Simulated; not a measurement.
# Stack of Ti2CCl2 MXene under Ti2CO2 MXene, unshifted in a perpendicular field, part 3 of 3

What dipole does a perpendicular field induce in the stack of Ti2CCl2 MXene under Ti2CO2 MXene, unshifted? A positive field points along +c.

Plane-wave DFT, PBE-D3(BJ), built-in PAW.

So far. Step 8 (Single point, field -0.25 V/Å): The dipole is -0.205 e·Å, -0.160 e·Å from its value without field.

## (9) Response, atoms held

This step: plane-wave DFT, PBE-D3(BJ), built-in PAW; response to a field along the normal, atoms held.

The dipoles give the slope, and the difference of two potentials shows where the field is screened.

This step gave:

```
equivalent conductor thickness p/(ε₀AE) : 14.00 Å
distance between the outer atoms        : 12.77 Å
```

Table of dipole of the cell by applied field:

```
applied field (V/Å)  dipole of the cell (e·Å)
             -0.250                    -0.205
             -0.030                   -0.0639
              0.000                   -0.0446
              0.030                   -0.0254
              0.150                    0.0514
              0.250                     0.115
```

Local field over the applied field, running mean. From the potentials at -0.03 and 0.03 V/Å; running mean over 2.5 Å. The local field over applied field by z:

```csv
z (Å),local field over applied field
5,0.998
6,0.982
7,0.861
8,0.536
9,0.224
10,0.0942
11,0.0659
12,0.00943
13,2.7e-4
14,-2.3e-4
15,-0.00101
16,0.00262
17,0.00867
18,0.0116
19,0.0132
20,0.0304
21,0.113
22,0.377
23,0.723
24,0.949
25,0.995
26,1.000
```

Electrons, planar mean, per unit field. Induced electron density against z:

```csv
z (Å),induced electron density (e/Å³ per V/Å)
5,6.1e-6
6,7.2e-5
7,7.1e-4
8,0.00370
9,0.00116
10,-0.00114
11,5.3e-4
12,6.4e-5
13,2.1e-5
14,2.4e-5
15,-2.3e-5
16,-1.2e-5
17,-1.2e-4
18,7.5e-5
19,8.1e-5
20,-3.0e-4
21,-5.2e-5
22,-0.00211
23,-0.00192
24,-2.2e-4
25,-1.8e-5
26,-1.3e-6
```

By hand: between -0.03 and 0.03 V/Å the dipole changes by 0.03843 e·Å, a slope of 0.6406 e·Å²/V. A perfect conductor of thickness t has p = ε₀AEt, so t = 180.95 × 0.6406 / 8.277 = 14.00 Å (e/ε₀ = 180.95 V·Å, A in Å²).

The induced dipole is that of a conductor 14.00 Å thick.

## (10) Relaxing in the field, field 0.1 V/Å

This step: plane-wave DFT, PBE-D3(BJ), built-in PAW.

Now the atoms may follow the field. A weak field makes forces of meV/Å to tens of meV/Å, so the force tolerance is set well below the usual one.

The input, input.yaml:

```yaml
crystal:
  lattice:
    - [3.0914568323, 0.0, 0.0]
    - [-1.5457284161, 2.6772801515, 0.0]
    - [0.0, 0.0, 30.7672739699]
  atoms:
    - { symbol: Cl, position: [0.3333333333, 0.6666666667, 0.292518603] }
    - { symbol: Ti, position: [0.6666666667, 0.3333333333, 0.3480029874] }
    - { symbol: C, position: [0.0, 0.0, 0.3842461599] }
    - { symbol: Ti, position: [0.3333333333, 0.6666666667, 0.4206926743] }
    - { symbol: Cl, position: [0.6666666667, 0.3333333333, 0.4755374051] }
    - { symbol: O, position: [0.3333333333, 0.6666666667, 0.5663658698] }
    - { symbol: Ti, position: [0.6666666667, 0.3333333333, 0.5952173925] }
    - { symbol: C, position: [0.0, 0.0, 0.6369266737] }
    - { symbol: Ti, position: [0.3333333333, 0.6666666667, 0.6789896536] }
    - { symbol: O, position: [0.6666666667, 0.3333333333, 0.707481397] }
kpoints:
  mp_grid: { grid: [12, 12, 1] }
hamiltonian:
  xc: pbe
  dispersion: d3bj
scf:
  occupations: { method: fermi_dirac, width: 0.02585 }
  convergence: { dr2_threshold: 1.0e-10 }
efield:
  axis: 3
  dipole_correction: true
  ramp_position: 0.97
  ramp_width: 0.06
  amplitude: 0.1
relax:
  f_tol: 0.001
  max_steps: 60
output:
  write_potential: true
  write_density: true
  volumetric_format: npy
```

Command:

```bash
$ dft run input.yaml --threads 4 --pin off --max-ram 12288MiB --backend cpu --events-out ev --progress --plain --runs-dir out
```

Numbers of over 12 decimals in the logs are rounded to 6 here.

Log:

```text
[...]
Crystal: 10 atoms, lattice volume = 254.651 Å³
Basis set: ecut = 420 eV, 4963 PW (Γ), exchange–correlation on 48×48×432 points (8 copies of the dense FFT grid, shifted against one another)
Bands: 51, of which v1, the nominal top of the filled ones, is band 41 counted from 1 (40 counted from 0)
Symmetry: 6 space group operations
[...]
k-points: 19 of 144 (time reversal used)
[...]
SCF iter   1: F=—  HF=-13821.944283 eV  |F-HF|=—  |Δ(HF+E_count)|=         —  Δρ=1.19e-1  dr2=5.75e1  ethr=3.10e-3  p=0.068 e·Å  D=4.81e-2 V/Å  ΔV_dip=-1.48 eV  dr2_dipole=8.78e-3  V_vac-E_F(+/−)=8.57/7.23 eV  ⟨swp⟩=7.2  Hψ=4182  notcnv=0  defer=3
[...]
SCF iter  25: F=-13809.299506 eV  HF=-13809.299506 eV  |F-HF|=1.18e-10  |Δ(HF+E_count)|=  4.15e-10  Δρ=9.43e-8  dr2=4.71e-11  ethr=1.00e-12  p=0.020 e·Å  D=1.40e-2 V/Å  ΔV_dip=-0.43 eV  dr2_dipole=1.03e-11  V_vac-E_F(+/−)=6.02/3.63 eV  ⟨swp⟩=8.2  Hψ=5999  notcnv=0
SCF 1 converged in 25 iterations: F = -13809.299506 eV  dr2 = 4.71e-11
[...]
relax step   1: F+E_penalty+E_count = -13809.29950632 eV  Δ(F+E_penalty+E_count) = +0.000e0 eV  max|allowed force component| = 4.454e-2 eV/Å  Δτ_max = 0.0000 Å  (25 SCF iters, accepted)
[...]
SCF iter  11: F=-13809.299579 eV  HF=-13809.299579 eV  |F-HF|=1.09e-10  |Δ(HF+E_count)|=  4.75e-10  Δρ=6.31e-8  dr2=1.40e-11  ethr=1.00e-12  p=0.021 e·Å  D=1.48e-2 V/Å  ΔV_dip=-0.46 eV  dr2_dipole=4.36e-13  V_vac-E_F(+/−)=6.00/3.64 eV  ⟨swp⟩=7.9  Hψ=4931  notcnv=0
SCF 2 converged in 11 iterations: F = -13809.299579 eV  dr2 = 1.40e-11
relax step   2: F+E_penalty+E_count = -13809.29957921 eV  Δ(F+E_penalty+E_count) = -7.289e-5 eV  max|allowed force component| = 9.599e-3 eV/Å  Δτ_max = 0.0038 Å  (11 SCF iters, accepted)
SCF iter   1: F=—  HF=-13809.299442 eV  |F-HF|=—  |Δ(HF+E_count)|=         —  Δρ=2.59e-4  dr2=6.59e-4  ethr=1.13e-5  p=0.021 e·Å  D=1.48e-2 V/Å  ΔV_dip=-0.46 eV  dr2_dipole=1.49e-4  V_vac-E_F(+/−)=6.00/3.64 eV  ⟨swp⟩=3.6  Hψ=1812  notcnv=0  defer=45
[...]
SCF iter  10: F=-13809.299585 eV  HF=-13809.299585 eV  |F-HF|=6.55e-11  |Δ(HF+E_count)|=  5.71e-10  Δρ=6.53e-8  dr2=1.93e-11  ethr=1.00e-12  p=0.021 e·Å  D=1.52e-2 V/Å  ΔV_dip=-0.47 eV  dr2_dipole=4.31e-15  V_vac-E_F(+/−)=5.99/3.64 eV  ⟨swp⟩=8.1  Hψ=5120  notcnv=0
SCF 3 converged in 10 iterations: F = -13809.299585 eV  dr2 = 1.93e-11
relax step   3: F+E_penalty+E_count = -13809.29958488 eV  Δ(F+E_penalty+E_count) = -5.672e-6 eV  max|allowed force component| = 3.628e-3 eV/Å  Δτ_max = 0.0031 Å  (10 SCF iters, accepted)
SCF iter   1: F=—  HF=-13809.299398 eV  |F-HF|=—  |Δ(HF+E_count)|=         —  Δρ=1.09e-4  dr2=9.75e-5  ethr=1.50e-6  p=0.021 e·Å  D=1.52e-2 V/Å  ΔV_dip=-0.47 eV  dr2_dipole=1.07e-5  V_vac-E_F(+/−)=5.99/3.64 eV  ⟨swp⟩=2.6  Hψ=1613  notcnv=0  defer=45
[...]
SCF iter   9: F=-13809.299587 eV  HF=-13809.299587 eV  |F-HF|=7.28e-11  |Δ(HF+E_count)|=   1.51e-9  Δρ=1.14e-7  dr2=5.33e-11  ethr=1.00e-12  p=0.021 e·Å  D=1.51e-2 V/Å  ΔV_dip=-0.46 eV  dr2_dipole=3.74e-13  V_vac-E_F(+/−)=5.99/3.64 eV  ⟨swp⟩=8.0  Hψ=5279  notcnv=0
SCF 4 converged in 9 iterations: F = -13809.299587 eV  dr2 = 5.33e-11
relax step   4: F+E_penalty+E_count = -13809.29958738 eV  Δ(F+E_penalty+E_count) = -2.499e-6 eV  max|allowed force component| = 5.426e-4 eV/Å  Δτ_max = 0.0013 Å  (9 SCF iters, accepted)
[...]
the search or the solves at the SCF's close seem to have found levels that the self-consistency loop had missed (the run counts 1). By its estimate they hold under 1e-12 electrons; where the run keeps them, the occupations were computed again with them
[...]
SCF converged after 9 iterations
Free energy (F): -13809.299587 eV
[...]
Internal energy: -13809.291047 eV  (E = F + TS)
E sigma→0 (E₀):  -13809.295317 eV
Entropy (-TS):   -0.008541 eV (-0.854 meV/atom)
Fermi energy:    3.377407 eV
Dipole field:    D = 0.015091 V/Å  (p = 0.021237 e·Å, saw-weighted, corrected)
Work function:   not extracted (applied field tilts the vacuum); planar V_es + V_field profile in the machine report
[...]
--- Forces (eV/Å), atoms counted from 1 ---
  atom   1  Cl    -0.00000000     0.00000000     0.00017737
  atom   2  Ti     0.00000000    -0.00000000    -0.00001735
  atom   3  C      0.00000000     0.00000000    -0.00054245
  atom   4  Ti     0.00000000     0.00000000     0.00022917
  atom   5  Cl    -0.00000000    -0.00000000     0.00014377
  atom   6  O     -0.00000000     0.00000000     0.00029725
  atom   7  Ti     0.00000000     0.00000000    -0.00040509
  atom   8  C     -0.00000000    -0.00000000     0.00007978
  atom   9  Ti     0.00000000    -0.00000000    -0.00009104
  atom  10  O      0.00000000    -0.00000000     0.00013047
  max |Σ_I F_I| component: 1.88e-6 eV/Å
--- Band table (eV; the first three rows and the last of 19) ---
  k-point 0: bands = [... 37 lower, 2.0503, 2.8967, 2.8967, 3.3436, 3.3436, 3.4552, 3.5336, 3.5336, ... 6 higher]
  k-point 1: bands = [... 37 lower, 2.1069, 2.2293, 2.4439, 3.2135, 3.4974, 3.5862, 3.7664, 3.9893, ... 6 higher]
  k-point 2: bands = [... 37 lower, 1.1123, 1.8882, 2.1421, 2.7840, 3.6653, 3.8503, 3.8556, 4.2815, ... 6 higher]
  k-point 18: bands = [... 37 lower, 0.2199, 0.3180, 0.3906, 3.8218, 4.0381, 4.3048, 4.3909, 4.4245, ... 6 higher]
--- Relaxed structure (4 steps of the walk, 4 accepted, 0 SCFs on fresh bases) ---
  F+E_penalty+E_count = -13809.29958738 eV   max|allowed force component| = 5.426e-4 eV/Å
  atoms:
    - { symbol: Cl, position: [0.333333, 0.666667, 0.292533] }
    - { symbol: Ti, position: [0.666667, 0.333333, 0.348077] }
    - { symbol: C, position: [0, 0, 0.384298] }
    - { symbol: Ti, position: [0.333333, 0.666667, 0.420731] }
    - { symbol: Cl, position: [0.666667, 0.333333, 0.475599] }
    - { symbol: O, position: [0.333333, 0.666667, 0.566345] }
    - { symbol: Ti, position: [0.666667, 0.333333, 0.595164] }
    - { symbol: C, position: [0, 0, 0.636878] }
    - { symbol: Ti, position: [0.333333, 0.666667, 0.678975] }
    - { symbol: O, position: [0.666667, 0.333333, 0.707380] }
```

Wall time 26 s (4 threads of Intel Xeon Platinum 8375C at 2.90GHz (Ice Lake), shared host); peak memory 0.76 GiB; 99 s of CPU time.

Hardly anything moved in the relaxation; the energy changed by under 0.2 meV an atom.

Numbers from this step:

| Quantity | Value |
| --- | --- |
| energy at zero smearing | -13809.2953 eV |
| dipole along the normal | 0.02124 e·Å |

The relaxation took 4 steps and lowered the energy by 8.1e-5 eV; the largest force on the free atoms ends at 5.4e-4 eV/Å.

The dipole is 0.0212 e·Å, 0.0659 e·Å from its value without field.

## (11) Relaxing in the field, field -0.1 V/Å

The opposite sign, again from the field-free geometry; the difference of the two cancels what relaxes without a field.

input.yaml: that of step 10 with these lines changed.

```diff
@@ -29,3 +29,3 @@
   ramp_width: 0.06
-  amplitude: 0.1
+  amplitude: -0.1
 relax:
```

Log:

```text
[...]
Crystal: 10 atoms, lattice volume = 254.651 Å³
Basis set: ecut = 420 eV, 4963 PW (Γ), exchange–correlation on 48×48×432 points (8 copies of the dense FFT grid, shifted against one another)
Bands: 51, of which v1, the nominal top of the filled ones, is band 41 counted from 1 (40 counted from 0)
Symmetry: 6 space group operations
[...]
- { symbol: C, position: [0, 0, 0.384287] }
    - { symbol: Ti, position: [0.333333, 0.666667, 0.420729] }
    - { symbol: Cl, position: [0.666667, 0.333333, 0.475586] }
    - { symbol: O, position: [0.333333, 0.666667, 0.566314] }
    - { symbol: Ti, position: [0.666667, 0.333333, 0.595158] }
    - { symbol: C, position: [0, 0, 0.636893] }
    - { symbol: Ti, position: [0.333333, 0.666667, 0.678906] }
    - { symbol: O, position: [0.666667, 0.333333, 0.707497] }
[key lines of the parts left out:]
SCF converged after 7 iterations
Free energy (F): -13809.308496 eV
Fermi energy:    3.377702 eV
Dipole field:    D = -0.078404 V/Å  (p = -0.110338 e·Å, saw-weighted, corrected)
```

Elapsed: 27 s, on 4 threads; peak memory 0.77 GiB; 1.8 min of CPU time.

Hardly anything moved in the relaxation; the energy changed by under 0.2 meV an atom.

This step gave:

```
energy at zero smearing : -13809.3040 eV
dipole along the normal : -0.1103 e·Å
```

The relaxation took 5 steps and lowered the energy by 9.1e-5 eV; the largest force on the free atoms ends at 7.4e-4 eV/Å.

The dipole is -0.110 e·Å, -0.0657 e·Å from its value without field.

## (12) Response, atoms relaxed

This step: plane-wave DFT, PBE-D3(BJ), built-in PAW; response to a field along the normal, atoms relaxed.

The same analysis on the two relaxed runs holds the ionic part too; their mesh is coarser, so small differences from the held value can come from that.

Numbers from this step:

| Quantity | Value |
| --- | --- |
| equivalent conductor thickness p/(ε₀AE) | 14.38 Å |

Dipole of the cell against applied field:

```csv
applied field (V/Å),dipole of the cell (e·Å)
-0.1000,-0.110
0.1000,0.0212
```

Local field over the applied field, running mean. From the potentials at -0.1 and 0.1 V/Å; running mean over 2.5 Å. Local field over applied field against z:

```csv
z (Å),local field over applied field
5,0.998
6,0.981
7,0.812
8,0.583
9,0.264
10,0.0525
11,-0.0554
12,0.0100
13,0.0368
14,-0.0174
15,-0.0196
16,0.00117
17,-0.00754
18,-0.0196
19,0.0981
20,-0.139
21,0.0784
22,0.286
23,0.747
24,0.937
25,0.995
26,1.000
```

Electrons, planar mean, per unit field. The induced electron density by z:

z (Å), induced electron density (e/Å³ per V/Å) and a bar from the least value:
```
      4.5     0.0000 ###########
      5.0     0.0000 ###########
      5.5     0.0000 ###########
      6.0     0.0001 ###########
      6.5     0.0002 ###########
      7.0     0.0008 ############
      7.5     0.0025 ############
      8.0     0.0069 ###############
      8.5     0.0084 ###############
      9.0     0.0013 ############
      9.5    -0.0074 ########
     10.0    -0.0143 ####
     10.5    -0.0128 #####
     11.0     0.0167 ###################
     11.5     0.0057 ##############
     12.0     0.0016 ############
     12.5     0.0006 ############
     13.0     0.0006 ###########
     13.5    -0.0002 ###########
     14.0    -0.0015 ##########
     14.5     0.0001 ###########
     15.0     0.0009 ############
     15.5     0.0013 ############
     16.0     0.0001 ###########
     16.5    -0.0013 ###########
     17.0    -0.0063 ########
     17.5     0.0014 ############
     18.0     0.0027 #############
     18.5     0.0021 ############
     19.0     0.0018 ############
     19.5    -0.0011 ###########
     20.0    -0.0057 ########
     20.5    -0.0227 
     21.0     0.0166 ###################
     21.5     0.0380 ##############################
     22.0    -0.0208 #
     22.5    -0.0122 #####
     23.0    -0.0030 ##########
     23.5    -0.0008 ###########
     24.0    -0.0002 ###########
     24.5    -0.0001 ###########
     25.0     0.0000 ###########
     25.5     0.0000 ###########
```

The induced dipole is that of a conductor 14.38 Å thick.

## (13) The same run with other settings: efield.ramp_width = 0.15

This step: plane-wave DFT, PBE-D3(BJ), built-in PAW.

A run with a changed input: it repeats the earlier run at 0.03 V/Å with efield.ramp_width from 0.06 to 0.15.

input.yaml: that of step 11 with these lines changed.

```diff
@@ -17,3 +17,6 @@
 kpoints:
-  mp_grid: { grid: [12, 12, 1] }
+  mp_grid: { grid: [18, 18, 1] }
+  band_path:
+    path: [[0, 0, 0], [0.5, 0, 0], [0.33333333, 0.33333333, 0], [0, 0, 0]]
+    npoints: 16
 hamiltonian:
@@ -28,7 +31,4 @@
   ramp_position: 0.97
-  ramp_width: 0.06
-  amplitude: -0.1
-relax:
-  f_tol: 0.001
-  max_steps: 60
+  ramp_width: 0.15
+  amplitude: 0.03
 output:
```

Log:

```text
[...]
Crystal: 10 atoms, lattice volume = 254.651 Å³
Basis set: ecut = 420 eV, 4963 PW (Γ)
Bands: 51, of which v1, the nominal top of the filled ones, is band 41 counted from 1 (40 counted from 0)
Symmetry: 6 space group operations
[...]
k-points: 37 of 324 (time reversal used)
[...]
SCF iter   1: F=—  HF=-13821.942103 eV  |F-HF|=—  |Δ(HF+E_count)|=         —  Δρ=1.19e-1  dr2=5.70e1  ethr=3.10e-3  p=0.020 e·Å  D=1.44e-2 V/Å  ΔV_dip=-0.44 eV  dr2_dipole=3.99e-2  V_vac-E_F(+/−)=8.06/7.74 eV  ⟨swp⟩=7.1  Hψ=8113  notcnv=0  defer=4
[...]
SCF iter  19: F=-13809.313725 eV  HF=-13809.313725 eV  |F-HF|=3.64e-12  |Δ(HF+E_count)|=  1.20e-10  Δρ=1.67e-7  dr2=9.22e-11  ethr=1.00e-12  p=-0.025 e·Å  D=-1.81e-2 V/Å  ΔV_dip=0.56 eV  dr2_dipole=2.97e-12  V_vac-E_F(+/−)=5.53/4.21 eV  ⟨swp⟩=15.2  Hψ=9134  notcnv=0
SCF 1 converged in 19 iterations: F = -13809.313725 eV  dr2 = 9.22e-11
[...]
SCF converged after 19 iterations
Free energy (F): -13809.313725 eV
[...]
Internal energy: -13809.308526 eV  (E = F + TS)
E sigma→0 (E₀):  -13809.311126 eV
Entropy (-TS):   -0.005199 eV (-0.520 meV/atom)
Fermi energy:    3.322610 eV
Dipole field:    D = -0.018062 V/Å  (p = -0.025418 e·Å, saw-weighted, corrected)
Work function:   not extracted (applied field tilts the vacuum); planar V_es + V_field profile in the machine report
[...]
--- Band table (eV; the first three rows and the last of 37) ---
  k-point 0: bands = [... 37 lower, 1.9832, 2.8277, 2.8277, 3.2756, 3.2756, 3.3844, 3.4702, 3.4702, ... 6 higher]
  k-point 1: bands = [... 37 lower, 2.0308, 2.4492, 2.5741, 3.2268, 3.3479, 3.4437, 3.6510, 3.7291, ... 6 higher]
  k-point 2: bands = [... 37 lower, 1.7547, 2.1287, 2.1797, 3.0280, 3.5325, 3.5993, 3.6847, 4.0869, ... 6 higher]
  k-point 36: bands = [... 37 lower, 0.1517, 0.2538, 0.3207, 3.7563, 3.9783, 4.2418, 4.3265, 4.3619, ... 6 higher]
```

It took 24 s on 4 threads; peak memory 0.94 GiB.

Numbers from this step:

```
energy at zero smearing : -13809.3111 eV
dipole along the normal : -0.02542 e·Å
```

Electronic bands along the path, in eV, zero at the Fermi level:

```
  point  band 38  band 39  band 40  band 41  band 42  band 43  band 44  band 45
      Γ    -1.34    -0.49    -0.49    -0.05    -0.05     0.06     0.15     0.15
halfway    -2.59    -1.89    -1.64    -1.14     0.21     0.78     0.91     0.99
      M    -2.60    -2.12    -2.06    -2.00     0.01     1.21     1.57     1.60
halfway    -3.24    -2.79    -2.43    -0.81     0.43     1.14     1.26     1.39
      K    -3.17    -3.07    -3.00     0.43     0.66     0.92     1.00     1.04
halfway    -3.04    -2.50    -1.79    -0.52     0.01     0.31     1.17     1.26
      Γ    -1.34    -0.49    -0.49    -0.05    -0.05     0.06     0.15     0.15
```

```csv
quantity,this run,earlier run,difference
dipole along the normal (e·Å),-0.02542,-0.02542,-1.3e-6
```

The dipole moves by under 0.5 % or 5e-5 e·Å.

Of the bands kept, 2 cross the Fermi level on this path.

## (14) The same run with other settings

Another changed input: it repeats the earlier run at 0.03 V/Å with efield.dipole_correction from true to false.

input.yaml: that of step 13 with these lines changed.

```diff
@@ -29,5 +29,5 @@
   axis: 3
-  dipole_correction: true
+  dipole_correction: false
   ramp_position: 0.97
-  ramp_width: 0.15
+  ramp_width: 0.06
   amplitude: 0.03
```

Log:

```text
[...]
Crystal: 10 atoms, lattice volume = 254.651 Å³
Basis set: ecut = 420 eV, 4963 PW (Γ)
Bands: 51, of which v1, the nominal top of the filled ones, is band 41 counted from 1 (40 counted from 0)
Symmetry: 6 space group operations
[...]
k-points: 37 of 324 (time reversal used)
[...]
SCF iter   1: F=—  HF=-13809.713013 eV  |F-HF|=—  |Δ(HF+E_count)|=         —  Δρ=1.65e-2  dr2=2.21e1  ethr=1.77e-3  p=-0.060 e·Å  V_vac-E_F(+/−)=6.26/5.31 eV  ⟨swp⟩=7.1  Hψ=8161  notcnv=0  defer=7
[...]
SCF iter  20: F=-13809.314147 eV  HF=-13809.314147 eV  |F-HF|=9.82e-11  |Δ(HF+E_count)|=  9.09e-11  Δρ=4.91e-8  dr2=1.32e-11  ethr=1.00e-12  p=-0.047 e·Å  V_vac-E_F(+/−)=5.30/4.37 eV  ⟨swp⟩=10.8  Hψ=5021  notcnv=0
SCF 1 converged in 20 iterations: F = -13809.314147 eV  dr2 = 1.32e-11
[...]
SCF converged after 20 iterations
Free energy (F): -13809.314147 eV
[...]
Internal energy: -13809.308912 eV  (E = F + TS)
E sigma→0 (E₀):  -13809.311529 eV
Entropy (-TS):   -0.005234 eV (-0.523 meV/atom)
Fermi energy:    3.390714 eV
Dipole field:    D = -0.033148 V/Å  (p = -0.046649 e·Å, saw-weighted)
Work function:   not extracted (applied field tilts the vacuum); planar V_es + V_field profile in the machine report
[...]
--- Band table (eV; the first three rows and the last of 37) ---
  k-point 0: bands = [... 37 lower, 2.0487, 2.8943, 2.8943, 3.3444, 3.3444, 3.4537, 3.5371, 3.5371, ... 6 higher]
  k-point 1: bands = [... 37 lower, 2.0964, 2.5158, 2.6408, 3.2958, 3.4168, 3.5130, 3.7178, 3.7960, ... 6 higher]
  k-point 2: bands = [... 37 lower, 1.8214, 2.1945, 2.2465, 3.0970, 3.6015, 3.6688, 3.7515, 4.1537, ... 6 higher]
  k-point 36: bands = [... 37 lower, 0.2208, 0.3211, 0.3850, 3.8260, 4.0451, 4.3101, 4.3960, 4.4271, ... 6 higher]
```

Wall time 20 s (4 threads); peak memory 0.98 GiB; 79 s of CPU time.

```csv
quantity,this run,earlier run,difference
dipole along the normal (e·Å),-0.04665,-0.02542,-0.021
```

With the dipole correction off, the periodic images add a field of their own to the typed one.

It moves by -0.0212 e·Å.

These numbers are not those of the isolated slab.

## (15) What came out

```json
{
 "gap without field": "none",
 "work function, upper face": "5.32 eV",
 "step between the vacuum levels": "0.976 eV",
 "equivalent conductor thickness, atoms held": "14.0 Å",
 "equivalent conductor thickness, atoms relaxed": "14.4 Å"
}
```

What this shows: The induced dipole equals that of a perfect conductor 14.00 Å thick, while the outer atoms lie 12.77 Å apart. The two faces differ: the vacuum level above lies 0.98 eV higher than the one below. Letting the atoms follow the field adds 0.38 Å to the equivalent conductor thickness: the ionic part of the response. There is no gap over 0.03 eV, with or without the field. The first relaxation ran with spin and lost its moment, and the later runs have none; other magnetic states were not tried. The MXene's terminations sit over the metal atoms of its far layer; the site over carbon or nitrogen, which some compounds prefer, was not run.

[Logs are printed without paths, hosts, clocks, repeated set-up lines and the standing remarks that a program may print on its own settings, such as how far it seeks lower states.]

[Hosts, paths, dates, database ids (printed as entryN), source tags and the programs' standing remarks are cut or masked in the printed files.]

[Maps of the electrostatic potential energy from the program leave out the sawtooth potential of an applied field or a dipole correction, so their vacuum need not be flat; planar profiles and work functions include it.]
